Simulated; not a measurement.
# InSe monolayer: optical mode 5 E'' single part against strain, fitted and tested on a withheld row

System: InSe monolayer, 2 In and 2 Se in the cell. From the study “InSe monolayer: modes against uniaxial strain along a, the zigzag direction, with the width clamped”.

Method: DFT PBEsol, scalar-relativistic, plane waves, PAW; PAW set soft_1. Settings shared by all rows: cutoff 420 eV, 9×9×1 k-mesh. The width is clamped, so the contraction across the strain that a free sheet shows is left out. These are harmonic frequencies at zero temperature: anharmonic shifts, linewidths and thermal expansion are left out. The starting cell was built on a prototype and not taken from a measurement. The PAW files were made for PBE; the program adapts parts of them to the functional of the run, but their partial waves stay those of PBE, an approximation that was not tested in this session. Only the zone centre was solved, so an instability at another wavevector cannot show here. In a sheet the LO-TO splitting vanishes at the zone centre, so no such term is missing here.

Optical modes are counted from below at rest and tracked from member to member by their patterns, and modes that stay within 0.3 cm⁻¹ of each other stand once; the cell is clamped and the atoms are relaxed.

The table, with one value held back:

```csv
strain (%),optical mode 5 E'' single part (cm⁻¹)
-3,172.55
-2,?
-1,170.56
0,169.58
1,168.64
2,167.68
3,166.72
4,165.73
5,164.71
```

Choose a law, fit it, and give the withheld optical mode 5 E'' single part (strain = -2 %).

**Law.** A mode that keeps its pattern shifts smoothly with strain, linearly at first; a cubic holds the slope and its change. In symbols, ω = c0 + c1 x + c2 x² + c3 x³, x in %, with optical mode 5 E'' single part in cm⁻¹.

**Fit.** Least squares on 8 rows gives c0 = 169.59, c1 = -0.95645, c2 = 0.0049499 and c3 = -0.0017637.

```csv
strain (%),computed,fit,computed − fit
-3,172.55,172.552,-0.002
-1,170.56,170.553,0.007
0,169.58,169.590,-0.010
1,168.64,168.637,0.003
2,167.68,167.683,-0.003
3,166.72,166.718,0.002
4,165.73,165.731,-0.001
5,164.71,164.711,-0.001
```

At zero strain the mode shifts by -0.956 cm⁻¹, or -0.564 %, for each percent of strain.

**Prediction.** At strain = -2 % the law predicts 171.537 cm⁻¹. The computed value is 171.54 cm⁻¹, within one unit of its last digit of the prediction. The row lies between fitted rows, so this is an interpolation. The miss is of the size of the rounding of the printed values.

Wall times in the study that this comes from, which may hold more runs than are used here (PBEsol, InSe, 4 atoms, k-mesh 9×9×1, cutoff 420 eV), all on 4 threads of Arm Neoverse V1, shared host:

| run | runs | wall time |
| --- | --- | --- |
| cell relaxation | 2 | 27 to 42 s each |
| DFPT phonons | 9 | 2.1 to 3.1 min each |
| relaxation of atoms | 8 | 45 to 55 s each |

[Logs are printed without paths, hosts, clocks, repeated set-up lines and the standing remarks that a program may print on its own settings, such as how far it seeks lower states.]

[Hosts, paths, dates, database ids (printed as entryN), source tags and the programs' standing remarks are cut or masked in the printed files.]
